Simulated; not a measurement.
# ZrS2 (2H monolayer): band gap by G0W0 on HSE06, part 2 of 2

Aim: the quasiparticle gap of ZrS2 (2H monolayer), starting from HSE06.

HSE06, then G0W0 on it, plane waves, PAW. Known limits of the many-body steps: finite bands, screening cutoff and k mesh; no spin-orbit coupling in G0W0.

So far. Step 2 (HSE06 levels on the mesh and at listed points): Over mesh and listed points the gap is 1.800 eV, from k = (0.133, 0.133, 0.000) to k = (0.400, 0.000, 0.000). The least direct gap found is 2.094 eV, at k = (0.200, 0.200, 0.000). On the 6×6×1 mesh alone the same run gives 1.894 eV, so that mesh misses an edge of HSE06: 1.894 − 1.800 = +0.094 eV.

In doubt: masses and optical values from hybrid runs of this build are listed as unsure (step 3), which bears on the screening that GW takes from such a start.

## Step 3: The quasiparticle correction

G0W0 replaces the xc potential by a self-energy built once from the orbitals of the start. Levels are corrected in the window of bands that the input names, at points of the mesh.

This step: G0W0 on HSE06, plane waves, PAW; PAW set soft_1.

File input.yaml:

```yaml
crystal:
  lattice:
    - [3.5252198876, 0.0, 0.0]
    - [-1.7626099438, 3.0529299766, 0.0]
    - [0.0, 0.0, 29.5]
  atoms:
    - { symbol: Zr, position: [0.3333333333, 0.6666666667, 0.5] }
    - { symbol: S, position: [0.6666666667, 0.3333333333, 0.5531178447] }
    - { symbol: S, position: [0.6666666667, 0.3333333333, 0.4468821553] }
  periodic: [true, true, false]
kpoints:
  mp_grid: { grid: [6, 6, 1] }
hamiltonian:
  xc: hse06
  pseudopotentials: { kind: paw, paw: { folder: soft_1 } }
scf:
  occupations: { method: fixed }
gw:
  n_empty_bands: 286
  ecut_chi: 54.0
  qp_bands: [v2, c2]
  qp_kpoints: band_edges
  screening: { model: contour_deformation }
```

Started as:

```
dft run input.yaml --threads 4 --pin off --max-ram 17510MiB --backend cpu --events-out ev --progress --plain --runs-dir out
```

Numbers of over 12 decimals in the logs are rounded to 6 here.

Log:

```text
[...]
Crystal: 3 atoms, lattice volume = 317.486 Å³
Basis set: ecut = 420 eV, 6153 PW (Γ)
Bands: 16, of which v1, the nominal top of the filled ones, is band 12 counted from 1 (11 counted from 0)
Symmetry: 12 space group operations
[...]
k-points: 7 of 36 (time reversal used)
[...]
SCF iter   7: F=-5992.080377 eV  HF=-5992.080379 eV  |F-HF|=2.26e-6  |Δ(HF+E_count)|=   2.14e-5  Δρ=3.59e-5  dr2=3.85e-6  ethr=1.42e-6  ⟨swp⟩=4.0  Hψ=309  notcnv=0
SCF 1 stopped early in 7 iterations: F = -5992.080377 eV  dr2 = 3.85e-6
[...]
Frozen-core exchange: fock
SCF iter   1: F=—  HF=-5995.718245 eV  |F-HF|=—  |Δ(HF+E_count)|=         —  Δρ=3.97e-3  dr2=1.62e-1  ethr=1.60e-7  ⟨swp⟩=10.7  Hψ=766  notcnv=0
[...]
SCF iter   6: F=-5995.690563 eV  HF=-5995.690568 eV  |F-HF|=4.48e-6  |Δ(HF+E_count)|=   2.19e-5  Δρ=2.09e-5  dr2=5.68e-6  ethr=3.53e-8  ⟨swp⟩=4.1  Hψ=351  notcnv=0
SCF 2 stopped early in 6 iterations: F = -5995.690563 eV  dr2 = 5.68e-6
[...]
hybrid outer 1: dexx = +1.208e-2 eV, tail = 2.03e-5 eV
[...]
Frozen-core exchange: fock
SCF iter   1: F=—  HF=-5995.690495 eV  |F-HF|=—  |Δ(HF+E_count)|=         —  Δρ=1.58e-5  dr2=1.78e-6  ethr=4.22e-7  ⟨swp⟩=2.1  Hψ=254  notcnv=0
[...]
SCF iter   4: F=-5995.690495 eV  HF=-5995.690495 eV  |F-HF|=3.28e-8  |Δ(HF+E_count)|=   5.23e-8  Δρ=1.79e-6  dr2=3.61e-8  ethr=9.44e-10  ⟨swp⟩=2.3  Hψ=254  notcnv=0
SCF 3 converged in 4 iterations: F = -5995.690495 eV  dr2 = 3.61e-8
[...]
NSCF: frozen V_eff on 7 k-points
Exchange-term sweep: 0 of 7 (spin, k) points
Exchange-term sweep: 1 of 7 (spin, k) points
Exchange-term sweep: 2 of 7 (spin, k) points
Exchange-term sweep: 3 of 7 (spin, k) points
Exchange-term sweep: 4 of 7 (spin, k) points
Exchange-term sweep: 5 of 7 (spin, k) points
Exchange-term sweep: 6 of 7 (spin, k) points
Exchange-term sweep: 7 of 7 (spin, k) points
G₀W₀ screening: q 1/7
[... further progress lines ...]
[...]
Free energy (F): -5995.690495 eV
Frozen-core exchange: fock
[...]
Internal energy: -5995.690495 eV  (E = F + TS)
E sigma→0 (E₀):  -5995.690495 eV
Fermi energy:    -7.614097 eV
[...]
--- Band table (eV; the first three rows and the last of 7) ---
  k-point 0: bands = [... 8 lower, -9.1892, -8.1333, -8.1333, -7.9172, -4.0516, -2.7241]
  k-point 1: bands = [... 8 lower, -9.1328, -8.9172, -8.6000, -7.6285, -4.7215, -2.6703]
  k-point 2: bands = [... 8 lower, -10.2697, -9.3120, -8.4046, -7.8766, -5.6878, -2.4968]
  k-point 6: bands = [... 8 lower, -10.3360, -10.1619, -9.1567, -8.2309, -5.0064, -3.2271]
  the weakly bound empty levels are not read free of the cell's end (exact_exchange)
  guard bands above this table: 2 of the run's 16 bands. The solve was not asked for them (output.publish_guard_bands: true or output.eigenvalues: true publishes all)
--- G₀W₀: contour deformation, 6 samples at zero and on the imaginary axis and 3 off it, 36 q-points, 286 empty bands' worth ---
  eigenvalues of the whole cell's RPA ε∞ on this k-mesh (on a slab, of 1 + 4πα/V) = 1.1588, 2.1483, 2.1483; static W/v taken at q = 0 is 0.632439
  gw.qp_kpoints: band_edges: 7 of 7 stored k-points solved, in 1 pass; an edge of the gap read off the rows below is read off those points alone
  `?` marks the rows in doubt; gw_qp.tsv's column doubts and the gw_qp event give each row's grounds
    ik  band        ε_KS         Σx   Σc(E_QP)       V_xc       Z   E_QP_lin       E_QP  E_QP is
     0    11     -8.1333   -18.3092     1.7130   -16.5675  0.7659    -8.1620    -8.1620  root
     0    12     -7.9172   -17.1364     2.0652   -14.8427  0.7629    -8.1470    -8.1457  root
     0    13     -4.0516    -9.2466    -4.2332   -14.1393  0.7612    -3.3780    -3.3921  root
     0    14     -2.7241   -11.3058    -3.6642   -15.8979  0.7811    -1.7775    -1.7961  root
     1    11     -8.6000   -18.2464     1.8607   -16.3468  0.7588    -8.6389    -8.6388  root
     1    12     -7.6285   -17.6495     1.9782   -15.4945  0.7664    -7.8060    -7.8054  root
     1    13     -4.7215    -9.5909    -4.0546   -14.3463  0.7672    -4.0076    -4.0207  root
     1    14     -2.6703   -10.7164    -3.7337   -15.3353  0.7875    -1.7677    -1.7852  root
     2    11     -8.4046   -18.1771     1.8995   -16.1766  0.7624    -8.5058    -8.5055  root
     2    12     -7.8766   -17.8468     2.0595   -15.6308  0.7598    -8.0336    -8.0331  root
     2    13     -5.6878    -8.9414    -3.7494   -13.3538  0.7817    -5.0159    -5.0249  root
     2    14     -2.4968   -10.8043    -4.6721   -16.2968  0.7834    -1.6815    -1.6764  root
     3    11     -8.1784   -18.2689     1.9622   -16.2037  0.7651    -8.2817    -8.2814  root
     3    12     -7.9906   -18.0364     2.0998   -15.8027  0.7566    -8.1249    -8.1245  root
     3    13     -5.7200    -8.9164    -3.4988   -13.0464  0.7833    -5.0811    -5.0889  root
     3    14     -2.1851   -11.2284    -5.0759   -17.1271  0.8369    -1.2612    -1.3623  root ?
     4    11     -8.7682   -17.9650     1.9731   -15.8724  0.7567    -8.8881    -8.8878  root
     4    12     -7.6141   -18.0134     2.0059   -15.8608  0.7647    -7.7613    -7.7609  root
     4    13     -5.4745    -9.3420    -3.9051   -13.9513  0.7775    -4.7594    -4.7703  root
     4    14     -2.7063    -9.7960    -4.2736   -14.8293  0.7519    -1.9904    -1.9466  root
     5    11     -9.0106   -17.6553     2.1196   -15.3842  0.7495    -9.1630    -9.1622  root
     5    12     -7.9595   -18.1498     2.0944   -15.9279  0.7574    -8.0874    -8.0871  root
     5    13     -5.5463    -9.3004    -3.8152   -13.8060  0.7796    -4.8458    -4.8561  root
     5    14     -2.4115   -10.2581    -4.9672   -15.9563  0.8887    -1.5908    -1.6804  root
     6    11     -9.1567   -17.8536     2.3723   -15.3265  0.7464    -9.3122    -9.3115  root
     6    12     -8.2309   -18.3266     2.1638   -16.0620  0.7507    -8.3320    -8.3317  root
     6    13     -5.0064    -9.6865    -4.0846   -14.4870  0.7706    -4.2777    -4.2906  root
     6    14     -3.2271    -9.4988    -4.9989   -15.1183  0.7294    -2.5794    -2.6065  root
```

Elapsed: 4.6 min, on 4 threads of Arm Neoverse V1, shared host; peak memory 3.8 GiB; 17 min of CPU time.

This step gave:

- bands summed: 298
- plane waves in the screening matrix: 275
- q-points in the mesh: 36
- G0W0 gap over the corrected points: 2.672 eV
- k of the valence top: 0.1667, 0.1667, 0
- k of the conduction bottom: 0, -0.5, 0
- starting gap on the mesh: 1.894 eV
- Z at the valence top: 0.7647
- Z at the conduction bottom: 0.7833
- least direct G0W0 gap over the corrected points: 2.991 eV

Over all 7 irreducible mesh points the G0W0 gap is 2.672 eV, from k = (0.167, 0.167, 0.000) to k = (0.000, -0.500, 0.000). The HSE06 gap of this run on the mesh is 1.894 eV. The two states that bound the G0W0 gap lie that far apart at the start, so the correction of the gap is 2.672 − 1.894 = +0.778 eV. The program marks 1 of the 28 corrected levels as in doubt (energies apart), neither edge state among them.

Labels follow the order of the start: v1 is the top filled band, c1 the lowest empty one; levels that stay degenerate share a row, the window can cut a multiplet, doubted levels are not marked in this list, bands outside the window were not corrected, and the list may be a part of the corrected levels. The levels before and after the correction (eV, zero at the valence-band top of each column):

```csv
,conduction bottom,valence top
HSE06,1.89,0.00
G0W0,2.67,0.00
```

```csv
,level,occupation,energy (eV)
HSE06,(0 -0.5 0) v2,2,-0.564
HSE06,(0 -0.5 0) v1,2,-0.377
HSE06,(0 -0.5 0) c1,0,1.894
HSE06,(0 -0.5 0) c2,0,5.429
HSE06,(0.167 0.167 0) v2,2,-1.154
HSE06,(0.167 0.167 0) v1,2,0.000
HSE06,(0.167 0.167 0) c1,0,2.140
HSE06,(0.167 0.167 0) c2,0,4.908
G0W0,(0 -0.5 0) v2,2,-0.521
G0W0,(0 -0.5 0) v1,2,-0.364
G0W0,(0 -0.5 0) c1,0,2.672
G0W0,(0 -0.5 0) c2,0,6.399
G0W0,(0.167 0.167 0) v2,2,-1.127
G0W0,(0.167 0.167 0) v1,2,0.000
G0W0,(0.167 0.167 0) c1,0,2.991
G0W0,(0.167 0.167 0) c2,0,5.814
```

The parts of the quasiparticle energy for the two states that bound the G0W0 gap, in eV on the run's own scale (QP = start + Σx + Σc − Vxc, with Σc at the quasiparticle energy):

| edge | k | band | start | Σx | Σc | Vxc | Z | QP |
| --- | --- | --- | --- | --- | --- | --- | --- | --- |
| valence top | (0.167, 0.167, 0.000) | 12 | −7.614 | −18.013 | 2.006 | −15.861 | 0.765 | −7.761 |
| conduction bottom | (0.000, -0.500, 0.000) | 13 | −5.720 | −8.916 | −3.499 | −13.046 | 0.783 | −5.089 |

For a hybrid start, Vxc holds its share of exact exchange.

## Step 4: Side by side

Each gap is the least one over the points named; times are wall times on shared hosts, not benchmarks. A G0W0 time includes the run's own self-consistent start. Runs with listed points see these and the mesh alone, so an edge that moves elsewhere is missed.

```
     level   mesh       files, cutoff  bands summed, screening                         points  gap (eV)            valence top       conduction bottom  least direct gap (eV)     time
     HSE06  6×6×1  soft_1 PAW, 420 eV                        -         mesh and listed points     1.800  (0.133, 0.133, 0.000)   (0.400, 0.000, 0.000)                  2.094     59 s
G0W0@HSE06  6×6×1  soft_1 PAW, 420 eV               298, 54 eV  all 7 irreducible mesh points     2.672  (0.167, 0.167, 0.000)  (0.000, -0.500, 0.000)                  2.991  4.6 min
```

## Step 5: What came out

```
HSE06 gap over mesh and listed points             : 1.800 eV, from k = (0.133, 0.133, 0.000) to k = (0.400, 0.000, 0.000)
G0W0@HSE06 gap over all 7 irreducible mesh points : 2.672 eV, from k = (0.167, 0.167, 0.000) to k = (0.000, -0.500, 0.000)
GW settings                                       : 6×6×1 mesh, 286 empty bands, screening to 54 eV, PAW set soft_1 files
known limits                                      : finite bands, screening cutoff and k mesh; no spin-orbit coupling in G0W0
```

In words: Over all 7 irreducible mesh points the G0W0 gap is 2.672 eV, from k = (0.167, 0.167, 0.000) to k = (0.000, -0.500, 0.000). The HSE06 gap of this run on the mesh is 1.894 eV. The two states that bound the G0W0 gap lie that far apart at the start, so the correction of the gap is 2.672 − 1.894 = +0.778 eV. The valence state moves by −7.761 − (−7.614) = −0.147 eV and the conduction state by −5.089 − (−5.720) = +0.631 eV, on the run's own scale; how far single levels stand from their limit in bands is not shown. Over mesh and listed points, HSE06 puts the valence top at k = (0.133, 0.133, 0.000) and conduction bottom at k = (0.400, 0.000, 0.000), where no G0W0 correction was computed. The G0W0 gap over the whole zone is therefore not known from this run; at its settings it can only be equal to or under the 2.672 eV found, and no correction is carried over from another point. For the start itself the gap is 1.800 eV over mesh and listed points and 1.894 eV on the mesh of the G0W0 run. No second run with other bands and screening cutoff is shown, so the distance to the basis limit is not known. On another start, G0W0@PBEsol runs of this series (6×6×1 mesh, soft_1 PAW; not shown as steps) give 2.222 eV with 113 bands and 27 eV, 2.208 eV with 298 bands and 54 eV and 2.285 eV with 627 bands and 90 eV. The program doubts an edge level of G0W0@PBEsol with 113 bands (6×6×1, soft_1 PAW). G0W0 on other starts in this series, not shown as steps and not all at these settings: 2.208 eV on PBEsol (6×6×1, soft_1 PAW, 298 bands, 54 eV). Two runs of this series at another level, not shown as steps, test spin-orbit coupling. PBEsol+SOC against PBEsol: 0.889 − 0.901 = −0.012 eV. The runs also differ in mesh (6×6×1 and 9×9×1), and the valence top lies at another k point, so how much of this comes from spin-orbit coupling alone is not known. What spin-orbit coupling does to the G0W0 levels was not computed, so no sum with the G0W0 gap is formed. For the G0W0 step: the program marks 1 of the 28 corrected levels as in doubt (energies apart), neither edge state among them. The G0W0 runs are scalar-relativistic. No pair of G0W0 runs that differ in the mesh alone is shown (6×6×1 is a supercell whose nearest images lie 21 Å apart), so the error from the mesh is not known here. G0W0 is shown with one set of atomic data (soft_1 PAW), so the error from the files is not known here.

[Paths, hosts, dates, memory and timing lines, banners, echoed tables and standing remarks are left out of the program output.]

[Logs are printed without paths, hosts, clocks, repeated set-up lines and the standing remarks that a program may print on its own settings, such as how far it seeks lower states.]

[Runs of the session that timed out or met a known fault of the program may be left out.]

[Cells called generated may have been cut or substituted from an entry of the Crystallography Open Database or the Materials Project.]

[Hosts, paths, dates, database ids (printed as entryN), source tags and the programs' standing remarks are cut or masked in the printed files.]
